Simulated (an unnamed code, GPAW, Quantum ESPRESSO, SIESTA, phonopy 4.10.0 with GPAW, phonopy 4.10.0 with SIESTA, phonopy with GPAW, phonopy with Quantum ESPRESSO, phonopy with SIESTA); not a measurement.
# HfO2 (P-3m1): zone-centre modes from displaced atoms, part 2 of 2

Wanted: relaxed cell and Γ modes of HfO2 (P-3m1), from more than one program.

Quantum ESPRESSO 7.5; DFT LDA, plane waves, GBRV ultrasoft pseudopotentials (first level; the others are named where they enter).

So far, highest optical zone-centre mode (no LO-TO term) (cm⁻¹): step 5 (from forces to phonons, Quantum ESPRESSO LDA (own cell)) 566; step 8 (from forces to phonons, GPAW LDA (own cell)) 567.

### Step 9. The two compared: Quantum ESPRESSO LDA GBRV ultrasoft 45 (own cell) and GPAW LDA 650 (own cell)

Modes are matched by rank at each shared wavevector, so modes of unlike symmetry can be paired where their order differs.

Worked out from the results:

```yaml
root_mean_square_difference: 2.22 cm⁻¹
largest_difference: 3.23 cm⁻¹
```

Mode numbers are those of the first run; the acoustic modes at Γ are left out. Frequencies side by side, by row:

```tsv
q (reciprocal lattice)	mode	Quantum ESPRESSO LDA GBRV ultrasoft 45 (own cell) (cm⁻¹)	GPAW LDA 650 (own cell) (cm⁻¹)
0 0 0	4	308.3	305.1
0 0 0	5	308.3	305.1
0 0 0	6	539.3	537.5
0 0 0	7	544.2	545.4
0 0 0	8	544.2	545.4
0 0 0	9	565.6	567.4
```

The largest difference on the solved modes is 3.2 cm⁻¹, 0.57 % of the first level's highest frequency, between 308 and 305 cm⁻¹ as paired by rank.

### Step 10. Atoms to rest in the given cell, SIESTA LDA DZP

The cell is kept, and the atoms are brought to rest at this level, so that the force constants belong to its own geometry. Strictly confined atomic orbitals (DZP) keep the basis small; forces then carry an error of the basis and a ripple from the real-space grid.

This step: DFT LDA, numerical atomic orbitals (DZP), PseudoDojo norm-conserving pseudopotentials converted to PSML (SIESTA 5.4.2).

The input, relax.py:

```python
import os
import numpy as np
from ase.io import read, write
from ase.units import Rydberg
from ase.calculators.siesta import Siesta
from ase.calculators.siesta.parameters import Species
from ase.constraints import FixSymmetry
from ase.optimize import BFGS

def calculator(label):
    return Siesta(label='siesta', directory=label, command='mpirun -n 2 siesta < PREFIX.fdf > PREFIX.out', xc='PW92', basis_set='DZP',
                  energy_shift=0.002 * Rydberg, mesh_cutoff=800 * Rydberg, spin='non-polarized', pseudo_path=os.path.abspath('pseudo'), symlink_pseudos=True,
                  species=[Species(symbol=e, basis_set='DZP', pseudopotential=e + '.psml') for e in ['Hf', 'O']],
                  fdf_arguments={'kgrid.MonkhorstPack': ['9 0 0 0.0', '0 9 0 0.0', '0 0 1 0.0'], 'SCF.DM.Tolerance': 1e-6, 'MaxSCFIterations': 200, 'SCF.MustConverge': True,
                                 'ElectronicTemperature': '0.01 eV', 'SCF.Mixer.Weight': 0.2, 'SCF.Mixer.History': 8, 'Diag.ParallelOverK': True,
                                 'Grid.CellSampling': ['0.5 0.5 0.0', '0.5 0.0 0.5', '0.0 0.5 0.5']})

atoms = read('POSCAR')
atoms.set_constraint(FixSymmetry(atoms, symprec=1e-3))
atoms.calc = calculator('relax')
opt = BFGS(atoms, trajectory='relax.traj')
if not opt.run(fmax=0.002, steps=80):
    raise RuntimeError('relaxation not converged')
print('cell', atoms.cell.cellpar().round(4), 'volume per atom', round(atoms.get_volume() / len(atoms), 4))
```

The input, POSCAR:

```
Hf O 
 1.0000000000000000
     3.1922634500165796    0.0000000000000000    0.0000000000000000
    -1.5961317000082902    2.7645812577206703    0.0000000000000000
     0.0000000000000000    0.0000000000000000   20.0000000000000000
 Hf  O  
   1   2
Direct
  0.0000000000000000  0.0000000000000000  0.5000000000000000
  0.3333333333333333  0.6666666666666665  0.5475917000000000
  0.6666666666666666  0.3333333333333333  0.4524083000000000
```

Started as:

```
> python relax.py
```

What it wrote:

```text
[clock times left out]
Step          Energy          fmax
BFGS:    0    -2438.945812        0.288858
BFGS:    1    -2438.947863        0.207993
BFGS:    2    -2438.950084        0.001669
cell [  3.1923   3.1923  20.      90.      90.     120.    ] volume per atom 58.8351
```

Relaxation path:

```tsv
step	energy less that of the first step (eV)	largest force (eV/Å)
1	0.0000	0.2889
2	-0.0021	0.2080
3	-0.0043	0.0017
```

The atoms that moved most (Å):

```tsv
atom	dx	dy	dz	length
O2	0.000	0.000	0.015	0.015
O3	0.000	0.000	-0.015	0.015
```

The relaxed structure:

```
Hf O
1.0
     3.19226    0.00000    0.00000
    -1.59613    2.76458    0.00000
     0.00000    0.00000   20.00000
Hf O
1 2
Cartesian
  0.0000 0.0000 10.0000
  0.0000 1.8431 10.9666
  1.5961 0.9215 9.0334
```

Numbers from this step:

* area per atom: 2.942 Å²

The free energy falls by 1.4 meV an atom, and the optimiser's largest gradient ends at 0.002 eV/Å.

### Step 11. Forces on displaced atoms, SIESTA LDA DZP

In this tall cell the chosen directions point almost along c, so the in-plane shifts are only some thousandths of an Å and the in-plane and shear modes carry more noise.

The input, forces.py:

```python
import os
import numpy as np
from ase.io import read, write
from ase.units import Rydberg
from ase.calculators.siesta import Siesta
from ase.calculators.siesta.parameters import Species
from glob import glob

def calculator(label):
    return Siesta(label='siesta', directory=label, command='mpirun -n 2 siesta < PREFIX.fdf > PREFIX.out', xc='PW92', basis_set='DZP',
                  energy_shift=0.002 * Rydberg, mesh_cutoff=800 * Rydberg, spin='non-polarized', pseudo_path=os.path.abspath('pseudo'), symlink_pseudos=True,
                  species=[Species(symbol=e, basis_set='DZP', pseudopotential=e + '.psml') for e in ['Hf', 'O']],
                  fdf_arguments={'kgrid.MonkhorstPack': ['9 0 0 0.0', '0 9 0 0.0', '0 0 1 0.0'], 'SCF.DM.Tolerance': 1e-6, 'MaxSCFIterations': 200, 'SCF.MustConverge': True,
                                 'ElectronicTemperature': '0.01 eV', 'SCF.Mixer.Weight': 0.2, 'SCF.Mixer.History': 8, 'Diag.ParallelOverK': True,
                                 'Grid.CellSampling': ['0.5 0.5 0.0', '0.5 0.0 0.5', '0.0 0.5 0.5']})

forces = []
for name in sorted(glob('POSCAR-*')):
    atoms = read(name, format='vasp')
    atoms.calc = calculator(name.replace('POSCAR', 'disp'))
    forces.append(atoms.get_forces())
    print(name, 'energy', round(atoms.get_potential_energy(), 6), 'eV  largest force', round(float(abs(forces[-1]).max()), 5), 'eV/A', flush=True)
np.save('forces.npy', np.array(forces))
```

POSCAR, as its differences from that of step 10:

```diff
@@ -9,3 +9,3 @@
   0.0000000000000000  0.0000000000000000  0.5000000000000000
-  0.3333333333333333  0.6666666666666665  0.5475917000000000
-  0.6666666666666666  0.3333333333333333  0.4524083000000000
+  0.3333333333333333  0.6666666666666665  0.5483287000000000
+  0.6666666666666666  0.3333333333333333  0.4516713000000001
```

The input, displace.py:

```python
import phonopy
from phonopy.interface.calculator import read_crystal_structure, write_supercells_with_displacements

cell, info = read_crystal_structure('POSCAR', interface_mode='vasp')
ph = phonopy.Phonopy(cell, supercell_matrix=[1, 1, 1], primitive_matrix='P')
ph.generate_displacements(distance=0.01)
write_supercells_with_displacements('vasp', ph.supercell, ph.supercells_with_displacements)
ph.save('phonopy_disp.yaml')
print(len(ph.supercells_with_displacements), 'displaced supercells of', len(ph.supercell), 'atoms')
```

Started as:

```
> python displace.py
> python forces.py
```

What it wrote:

```text
POSCAR-001 energy -2438.948602 eV  largest force 0.29775 eV/A
POSCAR-002 energy -2438.949253 eV  largest force 0.16709 eV/A
POSCAR-003 energy -2438.949212 eV  largest force 0.17216 eV/A
```

Numbers from this step:

- net force left over, by displaced cell: 2.10e-4, 3.00e-4, 4.30e-4 eV/Å

The largest force components lie between 0.17 and 0.30 eV/Å.

### Step 12. From forces to phonons, SIESTA LDA DZP

The input, phonons.py:

```python
import numpy as np
import phonopy

ph = phonopy.load('phonopy_disp.yaml', produce_fc=False, is_nac=False)
f = np.load('forces.npy')
ph.forces = f - f.mean(axis=1, keepdims=True)
ph.produce_force_constants()
ph.symmetrize_force_constants()
ph.run_qpoints([[0, 0, 0]])
print('THz', np.round(ph.qpoints.frequencies[0], 3))
ph.set_irreps([0, 0, 0], degeneracy_tolerance=0.05)
ph.show_irreps()
```

Started as:

```
> python phonons.py
```

What it wrote:

```text
THz [-0.    -0.     0.     8.962  8.962 16.475 16.475 16.477 17.162]

-------------------------------
  Irreducible representations
-------------------------------
q-point: [0. 0. 0.]
Point group: -3m
Point group at q-point: -3m

Original rotation matrices:

     1         2         3         4         5         6
 --------  --------  --------  --------  --------  --------
  1  0  0  -1  0  0   0 -1  0   0  1  0  -1  1  0   1 -1  0
  0  1  0   0 -1  0   1 -1  0  -1  1  0  -1  0  0   1  0  0
  0  0  1   0  0 -1   0  0  1   0  0 -1   0  0  1   0  0 -1

     7         8         9        10        11        12
 --------  --------  --------  --------  --------  --------
[...]
Transformation matrix:

 1.000  0.000  0.000
 0.000  1.000  0.000
 0.000  0.000  1.000

Rotation matrices after transformation matrix:

     E         i        C3        S6        C3        S6
 --------  --------  --------  --------  --------  --------
[...]
C2'       sgd       C2'       sgd       C2'       sgd
 --------  --------  --------  --------  --------  --------
[...]
1  0  0  -1  0  0   0 -1  0   0  1  0  -1  1  0   1 -1  0
  0  0 -1   0  0  1   0  0 -1   0  0  1   0  0 -1   0  0  1

Character table:

  1 (  -0.000): Not found. Try adjusting tolerance value in IRREPS.
    ( 3,   0.0) ( 3, 180.0) ( 0,   0.0) ( 0,   0.0) ( 0,   0.0) ( 0,   0.0)
    ( 1, 180.0) ( 1,   0.0) ( 1, 180.0) ( 1,   0.0) ( 1, 180.0) ( 1,   0.0)

  4 (   8.962): Eu
    ( 2,   0.0) ( 2, 180.0) ( 1, 180.0) ( 1,   0.0) ( 1, 180.0) ( 1,   0.0)
[...]
6 (  16.475): Not found. Try adjusting tolerance value in IRREPS.
[...]
9 (  17.162): A1g
    ( 1,   0.0) ( 1,   0.0) ( 1,   0.0) ( 1,   0.0) ( 1,   0.0) ( 1,   0.0)
    ( 1,   0.0) ( 1,   0.0) ( 1,   0.0) ( 1,   0.0) ( 1,   0.0) ( 1,   0.0)
```

Numbers from this step:

* highest optical zone-centre mode (no LO-TO term): 572.5 cm⁻¹
* lowest optical zone-centre mode: 298.9 cm⁻¹

No LO-TO term; unit eigenvectors of the mass-weighted matrix. Modes at Γ, with each element's share of the kinetic energy:

```tsv
mode	frequency (cm⁻¹)	Hf %	O %
1	0.0	85	15
2	0.0	85	15
3	0.0	85	15
4	298.9	15	85
5	298.9	15	85
6	549.6	0	100
7	549.6	0	100
8	549.6	15	85
9	572.5	0	100
```

The highest optical mode goes from 566 cm⁻¹ in the first level to 572 cm⁻¹ in the same cell.

### Step 13. Side by side: Quantum ESPRESSO LDA GBRV ultrasoft 45 (own cell) and SIESTA LDA DZP

Modes are paired by rank here, not by symmetry.

Worked out from the results:

| Property | Result |
| --- | --- |
| root-mean-square difference | 8 cm⁻¹ |
| largest difference | 10.26 cm⁻¹ |

Mode numbers are those of the first run; the acoustic modes at Γ are left out. Frequencies side by side, by row:

```tsv
q (reciprocal lattice)	mode	Quantum ESPRESSO LDA GBRV ultrasoft 45 (own cell) (cm⁻¹)	SIESTA LDA DZP (cm⁻¹)
0 0 0	4	308.3	298.9
0 0 0	5	308.3	298.9
0 0 0	6	539.3	549.6
0 0 0	7	544.2	549.6
0 0 0	8	544.2	549.6
0 0 0	9	565.6	572.5
```

The largest difference on the solved modes is 10.3 cm⁻¹, 1.8 % of the first level's highest frequency, between 539 and 550 cm⁻¹ as paired by rank.

### Step 14. The ladder

Results are set side by side.

Optical modes at the zone centre, no LO-TO term. Levels:

```tsv
level	volume (Å³/atom)	highest (cm⁻¹)	median (cm⁻¹)	lowest optical (cm⁻¹)	imaginary modes
Quantum ESPRESSO LDA GBRV ultrasoft 45 (own cell)	58.84	565.6	541.8	308.3	0
GPAW LDA 650 (own cell)	58.94	567.4	541.5	305.1	0
SIESTA LDA DZP	58.84	572.5	549.6	298.9	0
```

The highest mode spans 565.6 to 572.5 cm⁻¹ over the rows.

### Step 15. Results

```json
{
 "space group after relaxation": "P-3m1",
 "highest and lowest optical mode, Quantum ESPRESSO LDA GBRV ultrasoft 45 (own cell)": "566 and 308 cm⁻¹",
 "highest and lowest optical mode, GPAW LDA 650 (own cell)": "567 and 305 cm⁻¹",
 "highest and lowest optical mode, SIESTA LDA DZP": "572 and 299 cm⁻¹",
 "highest optical zone-centre mode (no LO-TO term) (first level)": "565.6 cm⁻¹"
}
```

**Reading.** With Quantum ESPRESSO LDA the optical modes of HfO2 at the zone centre run from 308 to 566 cm⁻¹, so it is stable at Γ. In the first level's cell, SIESTA LDA DZP misses Quantum ESPRESSO LDA GBRV ultrasoft 45 by 1.4 % of its highest frequency (root mean square). Each in its own relaxed cell, GPAW LDA 650 misses Quantum ESPRESSO LDA GBRV ultrasoft 45 by 0.39 % of its highest frequency (root mean square). GPAW LDA 650 (own cell) and SIESTA LDA DZP stand 1.2 % apart by the same measure. Where modes are paired by rank, a crossing of modes can hide larger changes than these shares show. No row of the table has an imaginary mode at the zone centre; other wavevectors were not solved. These are harmonic frequencies at zero temperature: anharmonic shifts and linewidths and thermal expansion are left out. Spin-orbit coupling is left out, which can matter for the heavy elements here. The sheet is repeated along c with vacuum between and no cut of the Coulomb interaction. The unnamed code's run uses PAW files made for PBE under another functional. The sheet was typed on a prototype.

[Host names and launcher messages were left out of these logs when they were recorded.]

[Logs are printed without paths, hosts, clocks, repeated set-up lines and the standing remarks that a program may print on its own settings, such as how far it seeks lower states.]

[Hosts, paths, dates, database ids (printed as entryN), source tags and the programs' standing remarks are cut or masked in the printed files.]
